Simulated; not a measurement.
# Static equation of state of random alloy of the zinc-blende GaP-GaAs line, x = 0.75 (64 atoms)

The cell holds 64 atoms: 32 Ga, 8 P and 24 As. Its edges and angles: a = 11.375 Å, b = 11.376 Å, c = 11.374 Å, α = 90.0°, β = 90.0°, γ = 90.0°. It derives from GaP and GaAs. The starting structure: Zinc-blende GaP-GaAs: 64 atoms, 24 of 32 P sites given to As at random, cell and internal coordinates interpolated linearly between the end members (Vegard's rule); not relaxed, displaced by a Gaussian of 0.02 Å. Lattice constants are starting values near those of PBE.

Calculated with an electronic-structure code: Kohn-Sham DFT, PBE, PAW (set soft_2), plane waves; cutoff 420 eV, Γ point, fixed occupations. Cell and atoms were relaxed first, to V0 = 22.997 Å³ an atom at a residual P0 = -0.003 GPa. The cell was then scaled evenly, and the atoms were relaxed at each volume.

| volume (Å³/atom) | pressure (GPa) |
| --- | --- |
| 20.697 | 8.935 |
| 21.617 | ? |
| 22.307 | 2.175 |
| 23.687 | -1.841 |
| 24.376 | -3.400 |

**Question.** Fit the third-order Birch–Murnaghan equation to the rows given and interpolate to the withheld row.

Worked fit:

Take the Eulerian strain f = ½[(V0/V)^(2/3) − 1] and the normalised pressure F = (P − P0) / [3f(1 + 2f)^(5/2)]. The third-order Birch–Murnaghan equation is then the line F = B0 + (3/2)B0(B′ − 4) f, so u = f and v = F.

```
      u = f  v = F (GPa)
  0.0363831      68.6949
  0.0102566      67.2662
-0.00975647      65.9939
 -0.0190505      65.5023
```

With n = 4: mean u = 0.00445820, mean v = 66.8643, Σ(u − ū)² = 0.0018075, Σ(u − ū)(v − v̄) = 0.10516. Slope b = 0.10516 / 0.0018075 = 58.181; intercept a = v̄ − b ū = 66.605.

So B0 = a = 66.6 GPa and B′ = 4 + 2b/(3a) = 4.58. At the withheld volume f = 0.02106, F = a + b f = 67.83 GPa, and P = P0 + 3f(1 + 2f)^(5/2) F.

Prediction at 21.617: 4.748 GPa. The run gave 4.752 GPa, so the fit is low by 0.0042 GPa (0.088 % of the value).

B′ = 4.6 lies in the range of 3 to 6 that is common for dense crystals. Among the rows given, the largest miss of the fit is at 20.697, by 0.0035 GPa (0.028 % of the range of the table).

Limits: Static cells at zero temperature; the cell shape is held. The program notes that the SCF threshold of these relaxations is loose for the stress. Only the Γ point is sampled, in a cell whose shortest periodic width is 11 Å.

Wall times in the study that this comes from, which may hold more runs than are used here (PBE, Ga4As3P, 64 atoms, k-mesh 1×1×1, cutoff 420 eV), all on 4 threads of Arm Neoverse V1, shared host:

| run | runs | wall time |
| --- | --- | --- |
| SCF and DOS | 1 | 39 s |
| relaxation of atoms | 5 | 45 to 50 s each |

[Logs are printed without paths, hosts, clocks, repeated set-up lines and the standing remarks that a program may print on its own settings, such as how far it seeks lower states.]

[Hosts, paths, dates, database ids (printed as entryN), source tags and the programs' standing remarks are cut or masked in the printed files.]
